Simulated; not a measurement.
**From PBE to G0W0: In2S3 (alpha (ferroelectric) quintuple layer)**

How far does one-shot GW move the PBE gap of In2S3 (alpha (ferroelectric) quintuple layer)?

Program: an electronic-structure code. Level of theory: PBE, then G0W0 on it, plane waves, PAW. Results are calculated unless marked as measured.

Report form: the programs' logs are mostly left out.

### Step 1. Set-up

The cell holds 5 atoms: 3 S and 2 In. Cell: a = 3.930 Å, b = 3.930 Å, c = 40.800 Å, α = 90.0°, β = 90.0°, γ = 120.0°. Vacuum lies along c.

As a file:

```cif
data_structure
_symmetry_space_group_name_H-M 'P 1'
_symmetry_Int_Tables_number 1
_cell_length_a 3.9300
_cell_length_b 3.9300
_cell_length_c 40.8000
_cell_angle_alpha 90.000
_cell_angle_beta 90.000
_cell_angle_gamma 120.000
_cell_volume 545.73
loop_
_atom_site_label
_atom_site_type_symbol
_atom_site_fract_x
_atom_site_fract_y
_atom_site_fract_z
_atom_site_occupancy
S1 S 0.00000 0.00000 0.58333 1
In2 In 0.33333 0.66667 0.55270 1
S3 S 0.33333 0.66667 0.49020 1
In4 In 0.66667 0.33333 0.44853 1
S5 S 0.00000 0.00000 0.41667 1
```

The start is a generated structure, not a measured one. The default PAW set here is soft_2. Its files were made with PBE. The Coulomb interaction is cut off across the vacuum.

### Step 2. Relaxing the structure

Gaps follow bond lengths, so the structure is brought to rest first.

This step: DFT, PBE, plane waves, PAW.

Contents of input.yaml:

```yaml
crystal:
  lattice:
    - [3.93, 0.0, 0.0]
    - [-1.965, 3.4034798369, 0.0]
    - [0.0, 0.0, 40.8]
  atoms:
    - { symbol: S, position: [0.0, 0.0, 0.5833333333] }
    - { symbol: In, position: [0.3333333333, 0.6666666667, 0.5526960784] }
    - { symbol: S, position: [0.3333333333, 0.6666666667, 0.4901960784] }
    - { symbol: In, position: [0.6666666667, 0.3333333333, 0.4485294118] }
    - { symbol: S, position: [0.0, 0.0, 0.4166666667] }
  periodic: [true, true, false]
kpoints:
  mp_grid: { grid: [6, 6, 1] }
hamiltonian:
  xc: pbe
scf:
  occupations: { method: fermi_dirac, width: 0.02 }
relax:
  f_tol: 0.01
  max_steps: 100
  cell: {}
```

Started as:

```bash
$ dft run input.yaml --threads 8 --pin off --max-ram 17510MiB --backend cpu --events-out ev --progress --plain --runs-dir out
```

Elapsed: 5 s, on 8 threads of Intel Xeon 6975P-C (Granite Rapids), shared host; peak memory 0.95 GiB; 32 s of CPU time.

The steps of the relaxation:

```tsv
step	energy less that of the first step (eV)	largest force component (eV/Å)	volume (Å³)
1	0.0000	0.6876	545.73
2	-0.1738	0.1323	543.58
3	-0.1760	0.0215	544.63
4	-0.1761	0.0040	545.20
5*	-0.1760	0.0040	545.20
```

Relaxation steps marked * repeat the geometry before them on a plane-wave basis chosen anew for their cell, so energy and pressure can jump there.

Forces are held to the 6 operations that the run works with; a distortion that breaks them can't arise in this run.

```tsv
cell as run	before	after	change
a (Å)	3.930	3.928	-0.0 %
b (Å)	3.930	3.928	-0.0 %
```

The atoms that moved most (Å, along periodic axes as changes of fractional coordinates times the final cell, across vacuum about the mean position):

```tsv
atom	dx	dy	dz	length
S1	0.000	0.000	-0.216	0.216
S5	0.000	0.000	0.196	0.196
In2	0.000	0.000	-0.111	0.111
In4	0.000	0.000	0.102	0.102
S3	0.000	0.000	0.029	0.029
```

Final coordinates:

```xyz
5
Lattice="3.9281 0.0000 0.0000 -1.9640 3.4018 0.0000 0.0000 0.0000 40.8000" Properties=species:S:1:pos:R:3
S     0.0000    0.0000   23.5843
In    0.0000    2.2679   22.4391
S     0.0000    2.2679   20.0287
In    1.9640    1.1339   18.4016
S     0.0000    0.0000   17.1964
```

### Step 3. Bands along the symmetry lines

The cheap functional maps the bands first; the places of the edges decide which points the dearer methods must see.

The cell differs from the one that the last finished run ended in (c 40.800 → 36.000 Å).

Contents of input.yaml:

```yaml
crystal:
  lattice:
    - [3.9280832381, 0.0, 0.0]
    - [-1.9640416191, 3.4018198724, 0.0]
    - [0.0, 0.0, 36.0]
  atoms:
    - { symbol: S, position: [0.0, 0.0, 0.5887208904] }
    - { symbol: In, position: [0.3333333333, 0.6666666667, 0.5569093653] }
    - { symbol: S, position: [0.3333333333, 0.6666666667, 0.489955579] }
    - { symbol: In, position: [0.6666666667, 0.3333333333, 0.4447571059] }
    - { symbol: S, position: [0.0, 0.0, 0.4112791096] }
  periodic: [true, true, false]
kpoints:
  mp_grid: { grid: [6, 6, 1] }
  band_path:
    path:
      - [0, 0, 0]
      - [0.5, 0, 0]
      - [0.3333333333333, 0.3333333333333, 0]
      - [0, 0, 0]
    npoints: 10
hamiltonian:
  xc: pbe
scf:
  occupations: { method: fermi_dirac, width: 0.02 }
  n_extra_bands: 5
output:
  eigenvalues: true
  forces: true
  stress: true
  write_density: true
  write_potential: true
  elf: true
  volumetric_format: npy
```

The job ended after 2.8 s (8 threads; peak memory 1.1 GiB).

Numbers from this step:

| Property | Result |
| --- | --- |
| filled bands | 22 |
| gap | 1.163 eV |
| valence top at | k = (0.000, 0.167, 0.000) |
| conduction bottom at | Γ |
| least direct gap | 1.239 eV |
| cell height | 36 Å |
| thickness between outer atoms | 6.388 Å |
| ionisation potential (top face) | 5.628 eV |
| electron affinity (top face) | 4.465 eV |

The gap is indirect, with the least direct gap 0.08 eV higher.

The electronic bands at the labelled points (eV, zero at the top of the highest nominally filled band):

```tsv
point	band 19	band 20	band 21	band 22	band 23	band 24	band 25	band 26
Γ	-0.38	-0.38	-0.08	-0.08	1.16	2.63	4.25	5.22
halfway	-1.28	-1.14	-0.47	-0.02	2.30	3.13	3.95	5.32
M	-1.82	-1.65	-0.45	-0.13	2.09	2.54	3.39	5.31
halfway	-2.00	-1.77	-0.89	-0.19	2.68	2.88	4.00	5.39
K	-2.02	-1.96	-1.34	-0.15	2.93	3.06	4.47	5.38
halfway	-1.93	-0.85	-0.60	-0.29	2.63	3.32	4.29	4.95
Γ	-0.38	-0.38	-0.08	-0.08	1.16	2.63	4.25	5.22
```

ELF in the ca plane at fractional y = 0.667, with atoms of In and S within 0.2 Å of it. It is the smooth field of the valence electrons, not physical close to the nuclei.

Values, 6 rows by 16 columns, each cell a mean:
```
0.00 0.00 0.00 0.00 0.01 0.13 0.54 0.69 0.28 0.15 0.16 0.06 0.21 0.61 0.64 0.27
0.00 0.00 0.00 0.00 0.00 0.10 0.48 0.64 0.27 0.20 0.34 0.13 0.20 0.56 0.58 0.23
0.00 0.00 0.00 0.00 0.00 0.02 0.14 0.25 0.15 0.55 0.82 0.43 0.22 0.25 0.22 0.05
0.00 0.00 0.00 0.00 0.00 0.00 0.01 0.02 0.07 0.67 0.42 0.52 0.07 0.17 0.08 0.01
0.00 0.00 0.00 0.00 0.00 0.00 0.03 0.06 0.08 0.67 0.60 0.51 0.12 0.19 0.09 0.01
0.00 0.00 0.00 0.00 0.00 0.04 0.24 0.39 0.20 0.45 0.76 0.36 0.21 0.33 0.34 0.10
```
Columns run along c (16.0 Å, from fractional 0.21 to 0.65 of the cell), rows up along a (3.9 Å). Atoms in or near the plane, at fractional coordinates: In at (0.56, 0.33), S at (0.49, 0.33).

Valence density in the ca plane at fractional y = 0.667, with atoms of In and S within 0.2 Å of it. It is the smooth field of the valence electrons, not physical close to the nuclei.

Values in units of 1e0 e/Å³, 6 rows by 16 columns, each cell a mean:
```
0.0 0.0 0.0 0.0 0.0 0.0 0.1 0.3 0.3 0.1 0.1 0.0 0.1 0.3 0.2 0.0
0.0 0.0 0.0 0.0 0.0 0.0 0.1 0.3 0.3 0.1 0.1 0.1 0.1 0.2 0.1 0.0
0.0 0.0 0.0 0.0 0.0 0.0 0.0 0.1 0.1 0.3 0.6 0.2 0.9 0.4 0.1 0.0
0.0 0.0 0.0 0.0 0.0 0.0 0.0 0.0 0.1 0.6 0.8 0.7 6.4 2.2 0.0 0.0
0.0 0.0 0.0 0.0 0.0 0.0 0.0 0.0 0.1 0.6 0.9 0.5 4.4 1.5 0.1 0.0
0.0 0.0 0.0 0.0 0.0 0.0 0.0 0.1 0.1 0.2 0.4 0.2 0.4 0.3 0.1 0.0
```
Columns run along c (16.0 Å, from fractional 0.21 to 0.65 of the cell), rows up along a (3.9 Å). Atoms in or near the plane, at fractional coordinates: In at (0.56, 0.33), S at (0.49, 0.33).

### Step 4. One-shot GW

Now the one-shot GW correction: screening in the RPA, then the self-energy of the levels asked for.

This step: G0W0 on PBE, plane waves, PAW.

input.yaml, the sections that differ from step 3:

```yaml
kpoints:
  mp_grid: { grid: [6, 6, 1] }
scf:
  occupations: { method: fixed }
  convergence: { dr2_threshold: 1.0e-10 }
gw:
  n_empty_bands: 572
  ecut_chi: 65.0
  qp_bands: [v2, c2]
  qp_kpoints: band_edges
  screening: { model: contour_deformation }
# crystal, hamiltonian: as in step 3
# output: removed
```

The job ended after 2.8 min (8 threads; peak memory 13 GiB).

This step gave:

* bands summed: 594
* plane waves in the screening matrix: 605
* q-points in the mesh: 36
* G0W0 gap on the mesh: 2.320 eV
* k of the valence top: 0, 0.1667, 0
* k of the conduction bottom: 0, 0, 0
* starting gap on the mesh: 1.163 eV
* Z at the valence top: 0.7300
* Z at the conduction bottom: 0.7713
* least direct G0W0 gap on the computed points: 2.390 eV

The gap on the mesh goes from 1.16 eV to 2.32 eV, a correction of +1.16 eV. Between the two edge states, bare exchange in place of the xc potential would open the gap by 6.11 eV, and correlation takes back 4.95 eV.

Limits: finite bands, cutoff and mesh; coarse mesh for a sheet; no spin-orbit coupling. v1 is the top filled band, c1 the lowest empty one. The levels before and after the correction (eV, zero at the valence-band top of each column):

```tsv
	conduction bottom	valence top
Kohn-Sham	1.16	0.00
G0W0	2.32	0.00
```

```tsv
	level	occupation	energy (eV)
Kohn-Sham	Γ v2-v1	2	-0.076
Kohn-Sham	Γ c1	0	1.163
Kohn-Sham	Γ c2	0	2.627
Kohn-Sham	(0 0.167 0) v2	2	-0.443
Kohn-Sham	(0 0.167 0) v1	2	0.000
Kohn-Sham	(0 0.167 0) c1	0	1.994
Kohn-Sham	(0 0.167 0) c2	0	3.263
G0W0	Γ v2-v1	2	-0.071
G0W0	Γ c1	0	2.320
G0W0	Γ c2	0	3.848
G0W0	(0 0.167 0) v2	2	-0.498
G0W0	(0 0.167 0) v1	2	0.000
G0W0	(0 0.167 0) c1	0	3.278
G0W0	(0 0.167 0) c2	0	4.563
```

How the two edges are built up, in eV (the quasiparticle level is the starting level plus Σx plus Σc less Vxc):

```tsv
run	edge	start	Σx	Σc	Vxc	Z	QP
G0W0	valence top	-6.34	-18.44	2.13	-15.79	0.73	-6.86
G0W0	conduction bottom	-5.17	-10.11	-2.82	-13.56	0.77	-4.54
```

### Step 5. What spin-orbit coupling does to the gap

The many-body steps leave out spin-orbit coupling, so its effect is taken from a two-component run, with twice the bands.

This step: DFT, PBE with spin-orbit coupling, plane waves, PAW.

input.yaml, the sections that differ from step 4:

```yaml
kpoints:
  mp_grid: { grid: [6, 6, 1] }
  band_path:
    path:
      - [0, 0, 0]
      - [0.5, 0, 0]
      - [0.3333333333333, 0.3333333333333, 0]
      - [0, 0, 0]
    npoints: 10
scf:
  occupations: { method: fermi_dirac, width: 0.02 }
  n_extra_bands: 10
magnetization:
  noncollinear: true
  spin_orbit: true
output:
  eigenvalues: true
  forces: true
  stress: true
  write_density: true
  write_potential: true
  elf: true
  volumetric_format: npy
# crystal, hamiltonian: as in step 4
# gw: removed
```

It took 22 s on 8 threads; peak memory 3.1 GiB.

Numbers from this step:

* filled bands: 44
* gap: 1.162 eV
* valence top at: k = (0.000, 0.167, 0.000)
* conduction bottom at: Γ
* least direct gap: 1.213 eV
* cell height: 36 Å
* thickness between outer atoms: 6.388 Å
* ionisation potential (top face): 5.625 eV
* electron affinity (top face): 4.463 eV

The gap is that of PBE.

With spin-orbit coupling the PBE gap goes from 1.163 eV to 1.162 eV, a change of −0.001 eV, read at the same corners and edge points and on the mesh. Added to the G0W0 gap, 2.320 eV, it gives 2.318 eV.

### Step 6. What came out

```json
{
  "PBE gap": "1.16 eV, indirect",
  "G0W0 gap on the mesh": "2.32 eV, from k = (0.000, 0.167, 0.000) to k = Γ",
  "with the spin-orbit change": "2.32 eV",
  "GW settings": "6×6×1 mesh, 572 empty bands, screening to 65 eV",
  "known limits": "not at the basis limit; coarse mesh for a sheet"
}
```

What this shows: The correction moves the gap on the mesh from 1.16 eV to 2.32 eV (+1.16 eV): the valence edge shifts by −0.52 eV and the conduction edge by +0.63 eV on the run's own scale; in a sheet such absolute shifts are far from their band limit. Z is 0.73 and 0.77 at the edges, as usual for well-defined quasiparticles. The GW step took 2.8 min, about 61 times the 2.8 s of the PBE step. The run is at finite bands, cutoff and mesh; with a second rung (594 bands and 65 eV gave 2.32 eV, 1073 bands and 97.5 eV 2.35 eV), a line in one over the bands estimates the limit at 2.40 eV on this mesh. The mesh in the plane is coarse for a sheet; gap and any exciton binding can still move on denser ones.

[Paths, hosts, dates, memory and timing lines, banners, echoed tables and standing remarks are left out of the program output.]

[Logs are printed without paths, hosts, clocks, repeated set-up lines and the standing remarks that a program may print on its own settings, such as how far it seeks lower states.]

[Runs of the session that timed out or met a known fault of the program may be left out.]

[Cells called generated may have been cut or substituted from an entry of the Crystallography Open Database or the Materials Project.]

[Hosts, paths, dates, database ids (printed as entryN), source tags and the programs' standing remarks are cut or masked in the printed files.]
